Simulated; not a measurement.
## Stack of 1T-PbSTe under 1T-SnS2, unshifted in a perpendicular field

Wanted: the out-of-plane response of the stack of 1T-PbSTe under 1T-SnS2, unshifted. A positive field points along +c.

Program: an electronic-structure code. Level of theory: plane-wave DFT, PBE-D3(BJ), built-in PAW, in the first sound run; inputs show where later runs differ. Results are calculated unless marked as measured.

## (1) The structure

The cell holds 6 atoms: 1 Te, 1 Pb, 3 S and 1 Sn. Cell: a = 3.673 Å, b = 3.673 Å, c = 46.248 Å, α = 90.0°, β = 90.0°, γ = 120.0°. Regions: layer 1: 1T-PbSTe, 3 atoms (1 Te, 1 Pb and 1 S); layer 2: 1T-SnS2, 3 atoms (2 S and 1 Sn). Vacuum lies along c.

Structure file:

```cif
data_structure
_symmetry_space_group_name_H-M 'P 1'
_symmetry_Int_Tables_number 1
_cell_length_a 3.6728
_cell_length_b 3.6728
_cell_length_c 46.2479
_cell_angle_alpha 90.000
_cell_angle_beta 90.000
_cell_angle_gamma 120.000
_cell_volume 540.29
loop_
_atom_site_label
_atom_site_type_symbol
_atom_site_fract_x
_atom_site_fract_y
_atom_site_fract_z
_atom_site_occupancy
Te1 Te 0.66667 0.33333 0.41732 1
Pb2 Pb 0.00000 0.00000 0.45436 1
S3 S 0.33333 0.66667 0.47857 1
S4 S 0.66667 0.33333 0.54344 1
Sn5 Sn 0.00000 0.00000 0.56306 1
S6 S 0.33333 0.66667 0.58268 1
```

## (2) Relaxing the slab

The starting cell is a guess, so the in-plane lattice and the atoms are relaxed first, with the slab cut off from its images along the normal.

The input, input.yaml:

```yaml
crystal:
  lattice:
    - [3.672846, 0.0, 0.0]
    - [-1.836423, 3.1807779402, 0.0]
    - [0.0, 0.0, 46.2478983858]
  atoms:
    - { symbol: Te, position: [0.6666666667, 0.3333333333, 0.4173162603] }
    - { symbol: Pb, position: [0.0, 0.0, 0.4543625355] }
    - { symbol: S, position: [0.3333333333, 0.6666666667, 0.4785672931] }
    - { symbol: S, position: [0.6666666667, 0.3333333333, 0.5434351056] }
    - { symbol: Sn, position: [0.0, 0.0, 0.5630594227] }
    - { symbol: S, position: [0.3333333333, 0.6666666667, 0.5826837397] }
  periodic: [true, true, false]
kpoints:
  mp_grid: { grid: [12, 12, 1] }
hamiltonian:
  xc: pbe
  dispersion: d3bj
scf:
  occupations: { method: fermi_dirac, width: 0.05 }
  convergence: { dr2_threshold: 1.0e-09 }
relax:
  f_tol: 0.004
  max_steps: 90
  cell: {}
output:
  write_potential: true
  write_density: true
  volumetric_format: npy
```

Launch:

```sh
> dft run input.yaml --threads 4 --pin off --max-ram 6144MiB --backend cpu --events-out ev --progress --plain --runs-dir out
```

Numbers of over 12 decimals in the logs are rounded to 6 here.

What it wrote:

```text
Warning: relax.cell: scf.convergence.dr2_threshold = 1e-9 eV is looser than the 1.92648335714e-10 eV advised for a relaxation that steers and ends on the stress (1e-10 eV for each atom of the cell: 6, times the square of relax.cell.stress_2d_tol = 0.05 N/m over 17.6 Å (the atoms' height at the walk's start and 5 Å past either face), 2.833e-2 GPa, over a crystal's default 0.05). What an SCF threshold leaves in a stress goes as its square root, and in the free energy as the threshold itself, and one threshold admits the most on a small cell: [figures from the program's tests cut] Set scf.convergence.dr2_threshold to 1.92648335714e-10 eV or tighter. [rest of the remark cut]
Engine: dft, x86_64-unknown-linux-gnu
Pseudopotentials: kind: paw
Pseudopotential: Te, paw, valence charge 16, recommended cutoff 420 eV (normal), Te.paw
Pseudopotential: Pb, paw, valence charge 14, recommended cutoff 420 eV (normal), Pb.paw
Pseudopotential: S, paw, valence charge 6, recommended cutoff 420 eV (normal), S.paw
Pseudopotential: Sn, paw, valence charge 14, recommended cutoff 420 eV (normal), Sn.paw
Functional definition: PBE
  parameter kappa = 0.804
  parameter beta = 0.066725
  exchange = pbe_x(kappa = kappa, mu = beta*pi^2/3)
  correlation = pbe_c(beta = beta)
Crystal: 6 atoms, lattice volume = 540.291 Å³
Basis set: ecut = 420 eV, 10559 PW (Γ), exchange–correlation on 50×50×640 points (8 copies of the dense FFT grid, shifted against one another)
Bands: 38, of which v1, the nominal top of the filled ones, is band 31 counted from 1 (30 counted from 0)
Symmetry: 6 space group operations
Space group: P3m1 (ITA 156), of the structure as read, at distance tolerance 8.1e-5 Å
k-points: 19 of 144 (time reversal used)
Non-local potential: Te, projectors of the file, l = 0: 2, l = 1: 2, l = 2: 2, l = 3: 2
Non-local potential: Pb, projectors of the file, l = 0: 2, l = 1: 2, l = 2: 2, l = 3: 2
Non-local potential: S, projectors of the file, l = 0: 2, l = 1: 2, l = 2: 2
Non-local potential: Sn, projectors of the file, l = 0: 2, l = 1: 2, l = 2: 2, l = 3: 2
PAW form: soft (Blöchl's): semilocal exchange-correlation on the pseudo side does not see the compensation charge
PAW one-centre angular grid: Te, 590 points (default); XC on 64 Gauss nodes
PAW one-centre angular grid: Pb, 590 points (default); XC on 64 Gauss nodes
PAW one-centre angular grid: S, 110 points (default); XC on 64 Gauss nodes
PAW one-centre angular grid: Sn, 590 points (default); XC on 64 Gauss nodes
Initial density: superposition of atomic densities (neutral atoms: chi_scale 0, normalization atom), corrected by the library's trained network
Initial wavefunctions: pseudopotential atomic-orbital guess
Functional: x = pbe(κ = 0.804, μ = 0.219515), c = pbe(β = 0.066725)
SCF iter   1: F=—  HF=-27613.050805 eV  |F-HF|=—  |Δ(HF+E_count)|=         —  Δρ=1.88e-3  dr2=8.19e-2  ethr=1.77e-3  ⟨swp⟩=22.4  Hψ=6861  notcnv=0  defer=12
preconditioner: auto → LDOS  [metal: Δε(μ)=0.121 eV  Ē_g=15.479 eV  σ=0.050 eV  W_gap=0.46  n_scr=26 (ndim 8)  ℏωp=11.5 eV  f_vac=0.748  D(μ)=1.28/eV (n_scr^D=8)  β→1.0]
SCF iter   2: F=—  HF=-27613.059936 eV  |F-HF|=—  |Δ(HF+E_count)|=   9.13e-3  Δρ=1.89e-3  dr2=8.95e-2  ethr=1.32e-4  ⟨swp⟩=5.6  Hψ=2219  notcnv=0  defer=31
SCF iter   3: F=—  HF=-27613.052622 eV  |F-HF|=—  |Δ(HF+E_count)|=   7.31e-3  Δρ=1.16e-3  dr2=6.41e-2  ethr=1.32e-4  ⟨swp⟩=5.5  Hψ=1648  notcnv=0  defer=32
SCF iter   4: F=—  HF=-27613.042559 eV  |F-HF|=—  |Δ(HF+E_count)|=   1.01e-2  Δρ=3.43e-4  dr2=2.28e-3  ethr=1.03e-4  ⟨swp⟩=4.2  Hψ=1406  notcnv=0  defer=31
SCF iter   5: F=—  HF=-27613.041853 eV  |F-HF|=—  |Δ(HF+E_count)|=   7.07e-4  Δρ=9.17e-5  dr2=1.79e-4  ethr=3.68e-6  ⟨swp⟩=3.3  Hψ=1469  notcnv=0  defer=31
SCF iter   6: F=—  HF=-27613.041846 eV  |F-HF|=—  |Δ(HF+E_count)|=   6.61e-6  Δρ=2.44e-5  dr2=4.83e-6  ethr=2.89e-7  ⟨swp⟩=3.5  Hψ=1534  notcnv=0  defer=31
SCF iter   7: F=—  HF=-27613.041963 eV  |F-HF|=—  |Δ(HF+E_count)|=   1.17e-4  Δρ=1.11e-5  dr2=1.07e-6  ethr=7.79e-9  ⟨swp⟩=3.2  Hψ=1601  notcnv=0  defer=31
SCF iter   8: F=—  HF=-27613.041963 eV  |F-HF|=—  |Δ(HF+E_count)|=   6.87e-8  Δρ=3.66e-6  dr2=6.85e-8  ethr=1.73e-9  ⟨swp⟩=2.9  Hψ=1521  notcnv=0  defer=31
SCF iter   9: F=—  HF=-27613.041963 eV  |F-HF|=—  |Δ(HF+E_count)|=   2.12e-7  Δρ=1.41e-6  dr2=1.27e-8  ethr=1.11e-10  ⟨swp⟩=3.3  Hψ=1613  notcnv=0  defer=31
SCF iter  10: F=—  HF=-27613.041963 eV  |F-HF|=—  |Δ(HF+E_count)|=   9.86e-9  Δρ=4.56e-7  dr2=1.38e-9  ethr=2.04e-11  ⟨swp⟩=2.9  Hψ=1593  notcnv=0  defer=31
SCF iter  11: F=-27613.041963 eV  HF=-27613.041963 eV  |F-HF|=1.91e-9  |Δ(HF+E_count)|=   7.08e-9  Δρ=1.55e-7  dr2=1.47e-10  ethr=1.61e-12  ⟨swp⟩=13.2  Hψ=6136  notcnv=0
SCF 1 converged in 11 iterations: F = -27613.041963 eV  dr2 = 1.47e-10
  greatest PAW one-centre occupation: 0.998 electrons in one spin orbital (limit 2), on the Te atom at site 0 (counted from 0), in its partial waves of l = 2
relax step   1: F+E_penalty+E_count = -27613.04196344 eV  Δ(F+E_penalty+E_count) = +0.000e0 eV  max|allowed force component| = 6.510e0 eV/Å  Δτ_max = 0.0000 Å  P = +47.495 N/m  Ω = 540.291 Å³  fix = [c, alpha, beta]  reactions: c +0.000 N/m  (11 SCF iters, accepted)
Crystal: 6 atoms, lattice volume = 557.556 Å³
Basis set: ecut = 420 eV, 10955 PW (Γ), exchange–correlation on 50×50×640 points (8 copies of the dense FFT grid, shifted against one another)
Initial density: handed on by an earlier stage of this run
Initial wavefunctions: those handed on with the density
iter 1 solved again at ethr=4.11e-4 eV; its pass at ethr=3.10e-3 eV (dr2=2.55e-1 eV) is discarded
SCF iter   1: F=—  HF=-27617.105235 eV  |F-HF|=—  |Δ(HF+E_count)|=         —  Δρ=5.40e-3  dr2=2.53e-1  ethr=4.11e-4  ⟨swp⟩=3.4  Hψ=6093  notcnv=0
preconditioner: auto → LDOS  [metal: Δε(μ)=0.109 eV  Ē_g=12.357 eV  σ=0.050 eV  W_gap=0.49  n_scr=26 (ndim 8)  ℏωp=10.2 eV  f_vac=0.741  D(μ)=1.49/eV (n_scr^D=10)  β→1.0]
SCF iter   2: F=—  HF=-27617.164895 eV  |F-HF|=—  |Δ(HF+E_count)|=   5.97e-2  Δρ=4.56e-3  dr2=4.02e-1  ethr=4.08e-4  ⟨swp⟩=6.3  Hψ=2089  notcnv=0  defer=6
SCF iter   3: F=—  HF=-27617.048235 eV  |F-HF|=—  |Δ(HF+E_count)|=   1.17e-1  Δρ=1.03e-3  dr2=1.59e-2  ethr=4.08e-4  ⟨swp⟩=4.1  Hψ=1508  notcnv=0  defer=22
SCF iter   4: F=—  HF=-27617.048648 eV  |F-HF|=—  |Δ(HF+E_count)|=   4.13e-4  Δρ=7.09e-4  dr2=1.75e-2  ethr=2.57e-5  ⟨swp⟩=4.3  Hψ=1795  notcnv=0  defer=23
SCF iter   5: F=—  HF=-27617.046254 eV  |F-HF|=—  |Δ(HF+E_count)|=   2.39e-3  Δρ=1.48e-4  dr2=3.43e-4  ethr=2.57e-5  ⟨swp⟩=2.8  Hψ=1053  notcnv=0  defer=22
[...]
relax step   5: F+E_penalty+E_count = -27619.26955624 eV  Δ(F+E_penalty+E_count) = -1.407e-1 eV  max|allowed force component| = 5.401e-1 eV/Å  Δτ_max = 0.1944 Å  P = +0.109 N/m  Ω = 568.201 Å³  energy of the carried Pulay correction = -2.778e-3 eV  fix = [c, alpha, beta]  reactions: c +0.000 N/m  (11 SCF iters, accepted)
relax step   6: F+E_penalty+E_count = -27619.34195637 eV  Δ(F+E_penalty+E_count) = -7.240e-2 eV  max|allowed force component| = 2.823e-1 eV/Å  Δτ_max = 0.2000 Å  P = -0.962 N/m  Ω = 566.830 Å³  energy of the carried Pulay correction = -2.645e-3 eV  fix = [c, alpha, beta]  reactions: c -0.000 N/m  (11 SCF iters, accepted)
relax step   7: F+E_penalty+E_count = -27619.38399609 eV  Δ(F+E_penalty+E_count) = -4.204e-2 eV  max|allowed force component| = 6.835e-2 eV/Å  Δτ_max = 0.2000 Å  P = -0.768 N/m  Ω = 557.953 Å³  energy of the carried Pulay correction = -1.774e-3 eV  fix = [c, alpha, beta]  reactions: c -0.000 N/m  (12 SCF iters, accepted)
relax step   8: F+E_penalty+E_count = -27619.38788733 eV  Δ(F+E_penalty+E_count) = -3.891e-3 eV  max|allowed force component| = 1.183e-1 eV/Å  Δτ_max = 0.0501 Å  P = -0.614 N/m  Ω = 554.731 Å³  energy of the carried Pulay correction = -1.455e-3 eV  fix = [c, alpha, beta]  reactions: c -0.000 N/m  (10 SCF iters, accepted)
relax step   9: F+E_penalty+E_count = -27619.39015328 eV  Δ(F+E_penalty+E_count) = -2.266e-3 eV  max|allowed force component| = 5.446e-2 eV/Å  Δτ_max = 0.0601 Å  P = -0.041 N/m  Ω = 551.237 Å³  energy of the carried Pulay correction = -1.106e-3 eV  fix = [c, alpha, beta]  reactions: c -0.000 N/m  (11 SCF iters, accepted)
relax step  10: F+E_penalty+E_count = -27619.39089450 eV  Δ(F+E_penalty+E_count) = -7.412e-4 eV  max|allowed force component| = 1.978e-2 eV/Å  Δτ_max = 0.0216 Å  P = -0.006 N/m  Ω = 550.302 Å³  energy of the carried Pulay correction = -1.013e-3 eV  fix = [c, alpha, beta]  reactions: c -0.000 N/m  (10 SCF iters, accepted)
relax step  11: F+E_penalty+E_count = -27619.39095292 eV  Δ(F+E_penalty+E_count) = -5.843e-5 eV  max|allowed force component| = 3.869e-3 eV/Å  Δτ_max = 0.0084 Å  P = +0.012 N/m  Ω = 550.482 Å³  energy of the carried Pulay correction = -1.031e-3 eV  fix = [c, alpha, beta]  reactions: c +0.000 N/m  (9 SCF iters, accepted)
Initial wavefunctions: pseudopotential atomic-orbital guess (no wavefunctions were taken with the density)
iter 1 solved again at ethr=6.16e-7 eV; its pass at ethr=3.10e-3 eV (dr2=3.82e-4 eV) is discarded
SCF iter   1: F=—  HF=-27619.389851 eV  |F-HF|=—  |Δ(HF+E_count)|=         —  Δρ=5.23e-5  dr2=4.26e-7  ethr=6.16e-7  ⟨swp⟩=5.3  Hψ=8090  notcnv=0
eigensolver tolerance schedule: the retry pair's looser diagonalisation over-reported the residual by 896.17 of it (diagonalisation noise at 0.22 of the residual, at the tolerance the schedule requests for it); recorded, not acted on — ethr = c·dr2/N_el stays at c = 1.0e-1
preconditioner: auto → LDOS  [insulator: Δε(μ)=0.158 eV  Ē_g=11.378 eV  σ=0.050 eV  W_gap=0.64  n_scr=26 (ndim 8)  ℏωp=10.3 eV  f_vac=0.704  D(μ)=2.23/eV (n_scr^D=12)  ε∞_Penn≈1.8  β→1.0]
SCF iter   2: F=—  HF=-27619.391471 eV  |F-HF|=—  |Δ(HF+E_count)|=   1.62e-3  Δρ=3.67e-6  dr2=9.86e-8  ethr=6.87e-10  ⟨swp⟩=4.9  Hψ=2320  notcnv=0
SCF iter   3: F=—  HF=-27619.391468 eV  |F-HF|=—  |Δ(HF+E_count)|=   3.42e-6  Δρ=2.33e-6  dr2=1.78e-7  ethr=1.59e-10  ⟨swp⟩=3.4  Hψ=1591  notcnv=0
SCF iter   4: F=—  HF=-27619.391471 eV  |F-HF|=—  |Δ(HF+E_count)|=   3.35e-6  Δρ=1.04e-6  dr2=1.33e-8  ethr=1.59e-10  ⟨swp⟩=2.3  Hψ=953  notcnv=0
SCF iter   5: F=—  HF=-27619.391471 eV  |F-HF|=—  |Δ(HF+E_count)|=   2.59e-8  Δρ=3.90e-7  dr2=1.02e-9  ethr=2.15e-11  ⟨swp⟩=3.6  Hψ=1542  notcnv=0
SCF iter   6: F=-27619.391471 eV  HF=-27619.391471 eV  |F-HF|=3.12e-9  |Δ(HF+E_count)|=  4.58e-10  Δρ=1.19e-7  dr2=2.39e-10  ethr=1.61e-12  ⟨swp⟩=16.4  Hψ=6159  notcnv=0
SCF 12 converged in 6 iterations: F = -27619.391471 eV  dr2 = 2.39e-10
relax step  12: F+E_penalty+E_count = -27619.39147125 eV  Δ(F+E_penalty+E_count) = -5.183e-4 eV  max|allowed force component| = 3.645e-3 eV/Å  Δτ_max = 0.0000 Å  P = -0.025 N/m  Ω = 550.482 Å³  fix = [c, alpha, beta]  reactions: c -0.000 N/m  stress off target by 2.48e-2 N/m on what of the cell is left free  SCF on the basis re-selected at this cell (its energy is not comparable with the rows above)  (6 SCF iters)
basis re-selected at this cell: Δ(F+E_penalty+E_count) = -5.183e-4 eV, ΔP = -0.037 N/m vs the last step (what re-selecting the basis moved, of the pressure what is left beyond the Pulay correction that the steps carried, after the strain that the cell walked since its last selection, with what the two solves' SCF thresholds leave and, on support functions, any second-order correction that the steps lacked; it is no m [...]
SCF converged after 6 iterations
Free energy (F): -27619.391471 eV
Harris-Foulkes:  -27619.391471 eV  (|F-HF|=3.12e-9)
Internal energy: -27619.372027 eV  (E = F + TS)
E sigma→0 (E₀):  -27619.381749 eV
Entropy (-TS):   -0.019444 eV (-3.241 meV/atom)
Fermi energy:    -5.511454 eV
--- Per-component energies (eV) ---
  E_band       = -1261.112994
  E_kinetic    = 974.610103
  E_local      = -221392.344709  (includes V_loc(G=0)·N_el)
  E_nonlocal   = 96.054123
  E_hartree    = 110373.356322
  E_xc         = -1014.976121
  E_vxc        = -590.215010  (∫ρ·V_xc dr)
  E_paw        = -21012.306173  (= ΣΔE_a)
  E_vpaw       = -1095.931819  (= ΣTr[D̂ρ^β])
  E_aug_tail   = -0.000132  (compensation charges beyond the density's cutoff)
  E_ewald      = 104358.038892
  E_disp       = -1.804332  (pairwise vdW)
  E_smearing   = -0.019444  (= −TS)
  E_closure    = -0.000000  (closes the sum)
  Σ components = -27619.391471   (vs F -27619.391471, Δ=0.00e0)
--- Forces (eV/Å), atoms counted from 1 ---
  atom   1  Te     0.00000000     0.00000000     0.00029602
  atom   2  Pb     0.00000000    -0.00000000     0.00074426
  atom   3  S     -0.00000000     0.00000000     0.00015335
  atom   4  S      0.00000000     0.00000000    -0.00364549
  atom   5  Sn     0.00000000     0.00000000     0.00163793
  atom   6  S      0.00000000    -0.00000000     0.00081315
  max |Σ_I F_I| component: 7.73e-7 eV/Å
--- 2D stress c σ (N/m, compression-positive) ---
       -0.024782      -0.000000       0.000000
       -0.000000      -0.024782       0.000000
        0.000000       0.000000      -0.000000
  P = ½ c Tr σ = -0.0248 N/m
--- Band table (eV; the first three rows and the last of 19) ---
  k-point 0: bands = [... 27 lower, -6.3107, -6.3107, -5.3257, -3.9772, -3.9772, -3.9114, -2.7303, -2.0389, ... 3 higher]
  k-point 1: bands = [... 27 lower, -6.5300, -6.3718, -5.1987, -4.4944, -4.1059, -3.7443, -2.3462, -1.7806, ... 3 higher]
  k-point 2: bands = [... 27 lower, -6.6485, -6.4581, -5.9136, -4.9015, -4.4170, -3.6432, -1.9310, -1.7505, ... 3 higher]
  k-point 18: bands = [... 27 lower, -7.7306, -7.1810, -6.9075, -6.4287, -6.2941, -3.8188, -2.5468, -2.3351, ... 3 higher]
  the weakly bound empty levels are not read free of the cell's end (no_gap_told)
--- Relaxed structure (11 steps of the walk, 11 accepted, 1 SCFs on fresh bases) ---
  F+E_penalty+E_count = -27619.39147125 eV   max|allowed force component| = 3.645e-3 eV/Å   (the final SCF, on the basis selected at the relaxed cell)
  cell:  # Å, volume = 550.4821 Å³
    - [3.707322, 0.0, 0]
    - [-1.853661, 3.210635, 0]
    - [0, 0, 46.2478983858]
  atoms:
    - { symbol: Te, position: [0.666667, 0.333333, 0.392543] }
    - { symbol: Pb, position: [-5.928466331198054e-18, 0, 0.448001] }
    - { symbol: S, position: [0.333333, 0.666667, 0.482039] }
    - { symbol: S, position: [0.666667, 0.333333, 0.540497] }
    - { symbol: Sn, position: [8.589882355755587e-18, 0, 0.572276] }
    - { symbol: S, position: [0.333333, 0.666667, 0.604067] }
```

Wall time 1.8 min (4 threads of Intel Xeon Platinum 8488C (Sapphire Rapids), shared host); peak memory 1.2 GiB; 6.8 min of CPU time.

Step by step:

| step | energy less that of the first step (eV) | largest force component (eV/Å) | volume (Å³) |
| --- | --- | --- | --- |
| 1 | 0.0000 | 6.5100 | 540.29 |
| 2 | -4.0043 | 3.9517 | 557.56 |
| 3 | -5.5550 | 1.8727 | 563.61 |
| 4 | -6.0869 | 0.8805 | 565.83 |
| 5 | -6.2276 | 0.5401 | 568.20 |
| 6 | -6.3000 | 0.2823 | 566.83 |
| 7 | -6.3420 | 0.0684 | 557.95 |
| 8 | -6.3459 | 0.1183 | 554.73 |
| 9 | -6.3482 | 0.0545 | 551.24 |
| 10 | -6.3489 | 0.0198 | 550.30 |
| 11 | -6.3490 | 0.0039 | 550.48 |
| 12* | -6.3495 | 0.0036 | 550.48 |

Relaxation steps marked * repeat the geometry before them on a plane-wave basis chosen anew for their cell, so energy and pressure can jump there.

The run keeps the 6 symmetry operations that it works with, so distortions that break them were not tested.

| cell as run | before | after | change |
| --- | --- | --- | --- |
| a (Å) | 3.673 | 3.707 | +0.9 % |
| b (Å) | 3.673 | 3.707 | +0.9 % |

The atoms that moved most (Å, along periodic axes as changes of fractional coordinates times the final cell, across vacuum about the mean position):

| atom | dx | dy | dz | length |
| --- | --- | --- | --- | --- |
| Te1 | 0.000 | 0.000 | -1.146 | 1.146 |
| S6 | 0.000 | 0.000 | 0.989 | 0.989 |
| Sn5 | 0.000 | 0.000 | 0.426 | 0.426 |
| Pb2 | 0.000 | 0.000 | -0.294 | 0.294 |
| S3 | 0.000 | 0.000 | 0.161 | 0.161 |
| S4 | 0.000 | 0.000 | -0.136 | 0.136 |

Final coordinates:

```xyz
6
Lattice="3.7073 0.0000 0.0000 -1.8537 3.2106 0.0000 0.0000 0.0000 46.2479" Properties=species:S:1:pos:R:3
Te    1.8537    1.0702   18.1543
Pb    0.0000    0.0000   20.7191
S     0.0000    2.1404   22.2933
S     1.8537    1.0702   24.9969
Sn    0.0000    0.0000   26.4666
S     0.0000    2.1404   27.9368
```

This step gave:

```yaml
energy_at_zero_smearing: -27619.3817 eV
```

The lattice constant a goes from 3.673 to 3.707 Å.

[end of part 1 of 4]

[Logs are printed without paths, hosts, clocks, repeated set-up lines and the standing remarks that a program may print on its own settings, such as how far it seeks lower states.]

[Hosts, paths, dates, database ids (printed as entryN), source tags and the programs' standing remarks are cut or masked in the printed files.]

[Maps of the electrostatic potential energy from the program leave out the sawtooth potential of an applied field or a dipole correction, so their vacuum need not be flat; planar profiles and work functions include it.]
